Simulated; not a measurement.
### TiAlSn in the AlB2 type: Migdal–Eliashberg transition temperature

Symmetry: P-6m2, No. 187, hexagonal system. Conventional cell: a = 4.742 Å, b = 4.742 Å, c = 2.816 Å, α = 90.00°, β = 90.00°, γ = 120.00°. Nearest to Ti lie 2 Ti at 2.82 Å and 6 Sn at 3.08 Å and 6 Al at 3.08 Å. Nearest to Al lie 3 Sn at 2.74 Å and 2 Al at 2.82 Å and 6 Ti at 3.08 Å. Sn has 3 Al at 2.74 Å and 2 Sn at 2.82 Å and 6 Ti at 3.08 Å nearest. Farther neighbours are not listed.

```
method                                 : DFT PBEsol, scalar-relativistic, plane waves, PAW; PAW set soft_1
program                                : unnamed code
settings of one run                    : cutoff 420 eV, 6×6×9 k-mesh, Methfessel-Paxton occupations, smearing width 0.2 eV, 12×12×16 scattering mesh, 3×3×3 q-mesh, PAW set soft 1
cost                                   : 9 runs, 16 min in all on 4 threads of Arm Neoverse V2, shared host (the runs of this entry)
notes                                  : The structure was built from a prototype and need not be the compound’s stable phase. The resistivity is not converged: the component that moves most changes by 20 % between the two finest meshes at 300 K. The structure is a hand-built model. By the run’s own test λ is not converged in the fine mesh: it moves by 7 % between the two finest, and by up to 13 % in the other runs. The run’s transport test calls it not converged in the mesh; ρ(300 K) moves by 20 % in the component that moves most. The compound is a prototype filled by a generator; whether it can be made, and whether it orders so, was not tested. [rest of the remark cut]
meshes                                 : q 3×3×3, k 6×6×9, scattering 12×12×16
coupling constant λ                    : 0.584
log mean phonon energy ħω_log          : 12.2 meV
Allen–Dynes Tc at μ* = 0.1             : 3.08 K
Allen–Dynes Tc at μ* = 0.13            : 2.12 K
anisotropic Eliashberg Tc at μ* = 0.1  : 3.37 K
anisotropic Eliashberg Tc at μ* = 0.13 : 2.4 K
```

In the last run (PBEsol, q 3×3×3, k 6×6×9, scattering 12×12×16), with λ = 0.58 and ħω_log = 12.2 meV, Tc at μ* = 0.13 is 2.1 K by McMillan's formula, 2.1 K by Allen and Dynes's and 2.4 K by the anisotropic Eliashberg equations. Raising μ* from 0.10 to 0.16 lowers the Allen–Dynes value from 3.1 to 1.3 K.

[Logs are printed without paths, hosts, clocks, repeated set-up lines and the standing remarks that a program may print on its own settings, such as how far it seeks lower states.]

[Hosts, paths, dates, database ids (printed as entryN), source tags and the programs' standing remarks are cut or masked in the printed files.]
